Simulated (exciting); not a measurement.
## Electron–core-hole interaction in the In L₃ spectrum of InF3

Aim: the In L₃ absorption edge of InF3 with the electron–hole interaction treated explicitly, and what each term of the kernel does.

Method: X-ray absorption, core-level Bethe-Salpeter equation, exchange and statically screened direct term, Tamm-Dancoff, all-electron LAPW+lo LDA, in exciting sodium.

## Step 1: Set-up

The structure is trigonal, space group R-3c (No. 167). Conventional cell: a = 5.410 Å, b = 5.410 Å, c = 14.378 Å, α = 90.00°, β = 90.00°, γ = 120.00°. Nearest to In lie 6 F at 2.05 Å. F has 2 In at 2.05 Å nearest. Farther neighbours and most contacts between anions are not listed.

Structure file:

```
In F
1.0
     2.70515    1.56182    4.79250
    -2.70515    1.56182    4.79250
     0.00000   -3.12364    4.79250
In F
2 6
Direct
  0.00000 0.00000 0.00000
  0.50000 0.50000 0.50000
  0.85840 0.25000 0.64160
  0.25000 0.64160 0.85840
  0.64160 0.85840 0.25000
  0.14160 0.75000 0.35840
  0.75000 0.35840 0.14160
  0.35840 0.14160 0.75000
```

Differences between curves are given as r.m.s. difference over r.m.s. height.

## Step 2: Ground state

The species files are the program's own, with muffin-tin radii set in the input.

input.xml

```
<input>
  <title>InF3</title>
  <structure speciespath="." autormt="false" epslat="1.0e-5">
    <crystal>
      <basevect>5.1119926251 2.9514103182 9.0565124506</basevect>
      <basevect>-5.1119926251 2.9514103182 9.0565124506</basevect>
      <basevect>0.0000000000 -5.9028206364 9.0565124506</basevect>
    </crystal>
    <species speciesfile="In.xml" rmt="2.183">
      <atom coord="0.0000000000 0.0000000000 0.0000000000"/>
      <atom coord="0.5000000000 0.5000000000 0.5000000000"/>
    </species>
    <species speciesfile="F.xml" rmt="1.582">
      <atom coord="0.8584000000 0.2500000000 0.6416000000"/>
      <atom coord="0.2500000000 0.6416000000 0.8584000000"/>
      <atom coord="0.6416000000 0.8584000000 0.2500000000"/>
      <atom coord="0.1416000000 0.7500000000 0.3584000000"/>
      <atom coord="0.7500000000 0.3584000000 0.1416000000"/>
      <atom coord="0.3584000000 0.1416000000 0.7500000000"/>
    </species>
  </structure>
  <groundstate do="fromscratch" xctype="LDA_PW" ngridk="3 3 3" rgkmax="6.5" gmaxvr="14" nempty="8" swidth="0.001" maxscl="100" epsengy="1e-5"/>
</input>
```

Launch:

```bash
> OMP_NUM_THREADS=1 mpirun -n 4 exciting
```

The log of the run:

```text
EXCITING SODIUM started
********************************************************************************
* Ground-state run starting from atomic densities                              *
********************************************************************************
+ Starting initialization                                                      +
 Lattice vectors (cartesian) :
      5.1119926251      2.9514103182      9.0565124506
     -5.1119926251      2.9514103182      9.0565124506
      0.0000000000     -5.9028206364      9.0565124506
 Reciprocal lattice vectors (cartesian) :
      0.6145534401      0.3548125941      0.2312584578
     -0.6145534401      0.3548125941      0.2312584578
      0.0000000000     -0.7096251882      0.2312584578
 Unit cell volume                           :     819.8455594899
 Brillouin zone volume                      :       0.3025572446
 Species :    1 (In)
     parameters loaded from                 :    In.xml
     name                                   :    indium
     nuclear charge                         :     -49.00000000
     electronic charge                      :      49.00000000
     atomic mass                            :  209300.41010000
     muffin-tin radius                      :       2.18300000
     # of radial points in muffin-tin       :     400
     atomic positions (lattice) :
       1 :   0.00000000  0.00000000  0.00000000
       2 :   0.50000000  0.50000000  0.50000000
 Species :    2 (F)
     parameters loaded from                 :    F.xml
     name                                   :    fluorine
     nuclear charge                         :      -9.00000000
     electronic charge                      :       9.00000000
     atomic mass                            :   34631.97043000
     muffin-tin radius                      :       1.58200000
     # of radial points in muffin-tin       :     250
     atomic positions (lattice) :
       1 :   0.85840000  0.25000000  0.64160000
       2 :   0.25000000  0.64160000  0.85840000
       3 :   0.64160000  0.85840000  0.25000000
       4 :   0.14160000  0.75000000  0.35840000
       5 :   0.75000000  0.35840000  0.14160000
       6 :   0.35840000  0.14160000  0.75000000
 Total number of atoms per unit cell        :       8
 Spin treatment                             :    spin-unpolarised
 Number of Bravais lattice symmetries       :      12
 Number of crystal symmetries               :      12
 k-point grid                               :       3    3    3
 Total number of k-points                   :       6
 k-point set is reduced with crystal symmetries
 R^MT_min * |G+k|_max (rgkmax)              :       6.50000000
 Species with R^MT_min                      :       2 (F)
 Maximum |G+k| for APW functions            :       4.10872314
 Maximum |G| for potential and density      :      14.00000000
 G-vector grid sizes                        :      50    50    50
 Total number of G-vectors                  :   38003
 Maximum angular momentum used for
     APW functions                          :       8
     computing H and O matrix elements      :       8
     potential and density                  :       8
     inner part of muffin-tin               :       2
 Total nuclear charge                       :    -152.00000000
 Total electronic charge                    :     152.00000000
 Total core charge                          :      72.00000000
 Total valence charge                       :      80.00000000
 Number of empty states                     :       8
 Total number of valence states             :      49
 Maximum Hamiltonian size                   :    1033
 Maximum number of plane-waves              :     969
 Total number of local-orbitals             :      64
 Exchange-correlation type                  :       3
     Perdew-Wang, Phys. Rev. B 45, 13244 (1992)
 Smearing scheme                            :    Gaussian
 Smearing width                             :       0.00100000
 Using multisecant Broyden potential mixing
+ Ending initialization                                                        +
********************************************************************************
* Groundstate module started                                                   *
********************************************************************************
 Output level for this task is set to normal
+ Self-consistent loop started                                                 +
 Density and potential initialised from atomic data
+ SCF iteration number :    1                                                  +
 Total energy                               :    -12350.26860351
 _______________________________________________________________
 Fermi energy                               :        -0.02193547
 Kinetic energy                             :     12949.76282090
 Coulomb energy                             :    -24930.21726391
 Exchange energy                            :      -356.47378950
 Correlation energy                         :       -13.34037100
 DOS at Fermi energy (states/Ha/cell)       :         0.00000000
 Electron charges :
     core                                   :        72.00000000
     core leakage                           :         0.00280696
     valence                                :        80.00000000
     interstitial                           :         9.15766424
     charge in muffin-tin spheres :
                  atom     1    In          :        46.11183515
                  atom     2    In          :        46.11183515
                  atom     3     F          :         8.43644424
                  atom     4     F          :         8.43644424
                  atom     5     F          :         8.43644424
                  atom     6     F          :         8.43644424
                  atom     7     F          :         8.43644424
                  atom     8     F          :         8.43644424
     total charge in muffin-tins            :       142.84233576
     total charge                           :       152.00000000
 Estimated fundamental gap                  :         0.20845669
        valence-band maximum at    1      0.0000  0.0000  0.0000
     conduction-band minimum at    1      0.0000  0.0000  0.0000
[... further iterations ...]
| Convergence targets achieved. Performing final SCF iteration                 +
 Total energy                               :    -12352.55940393
 _______________________________________________________________
 Fermi energy                               :        -0.00184706
 Kinetic energy                             :     12941.80215847
 Coulomb energy                             :    -24925.60763840
 Exchange energy                            :      -355.45522534
 Correlation energy                         :       -13.29869866
 DOS at Fermi energy (states/Ha/cell)       :         0.00000000
 Electron charges :
     core                                   :        72.00000000
     core leakage                           :         0.00276536
     valence                                :        80.00000000
     interstitial                           :        10.22596754
     charge in muffin-tin spheres :
                  atom     1    In          :        46.32413617
                  atom     2    In          :        46.32413617
                  atom     3     F          :         8.18762669
                  atom     4     F          :         8.18762669
                  atom     5     F          :         8.18762669
                  atom     6     F          :         8.18762669
                  atom     7     F          :         8.18762669
                  atom     8     F          :         8.18762669
     total charge in muffin-tins            :       141.77403246
     total charge                           :       152.00000000
 Estimated fundamental gap                  :         0.15679204
        valence-band maximum at    3      0.3333  0.3333  0.0000
     conduction-band minimum at    1      0.0000  0.0000  0.0000
+ Self-consistent loop stopped                                                 +
 STATE.OUT is written
********************************************************************************
* Groundstate module stopped                                                   *
********************************************************************************
 Total time spent (seconds)                 :        89.49
- CAUTION! Warnings have been written in file WARNING.OUT !                    -
| EXCITING SODIUM stopped                                                      =
```

It took 92 s on 4 MPI ranks of Intel Xeon at 2.70GHz, shared host.

The warnings file holds hints only, no warning.

The mesh shows a gap of 4.27 eV. Core levels (Dirac, from the valence top):

| atom | level | energy (eV) |
| --- | --- | --- |
| In | 2s1/2 | -4139.1 |
| In | 2p1/2 | -3861.6 |
| In | 2p3/2 | -3651.0 |
| In | 3s1/2 | -777.8 |
| In | 3p1/2 | -665.6 |
| In | 3p3/2 | -627.6 |
| In | 3d3/2 | -428.4 |
| In | 3d5/2 | -420.6 |
| In | 4s1/2 | -110.7 |
| F | 1s1/2 | -646.9 |

## Step 3: A richer basis for the empty states

Each species file gets more local orbitals, built from u and its energy derivative at 0.15 Ha and u at 0.9 Ha.

input.xml is that of step 2.

SPECIES.xml, added lines

```
<lo l="L">  <!-- L = 0, 1, 2 -->
  <wf matchingOrder="0" trialEnergy="0.1500" searchE="false"/>
  <wf matchingOrder="1" trialEnergy="0.1500" searchE="false"/>
  <wf matchingOrder="0" trialEnergy="0.9000" searchE="false"/>
</lo>
```

Launch:

```bash
> OMP_NUM_THREADS=1 mpirun -n 4 exciting
```

The log of the run:

```text
EXCITING SODIUM started
********************************************************************************
* Ground-state run starting from atomic densities                              *
********************************************************************************
+ Starting initialization                                                      +
[... lattice and species ...]
 Spin treatment                             :    spin-unpolarised
 Number of Bravais lattice symmetries       :      12
[...]
+ Self-consistent loop stopped                                                 +
 STATE.OUT is written
********************************************************************************
* Groundstate module stopped                                                   *
********************************************************************************
 Total time spent (seconds)                 :        86.05
- CAUTION! Warnings have been written in file WARNING.OUT !                    -
| EXCITING SODIUM stopped                                                      =
[key lines of the parts left out:]
Total energy                               :    -12352.56229362
Fermi energy                               :        -0.00100139
```

Elapsed: 87 s, on 4 MPI ranks.

Against the first ground state the total energy moves by -10 meV an atom and the gap by -0.01 eV.

[end of part 1 of 3]

[Banner, clock and machine lines of the logs are left out without a mark of their own.]

[Logs are printed without paths, hosts, clocks, repeated set-up lines and the standing remarks that a program may print on its own settings, such as how far it seeks lower states.]

[Hosts, paths, dates, database ids (printed as entryN), source tags and the programs' standing remarks are cut or masked in the printed files.]
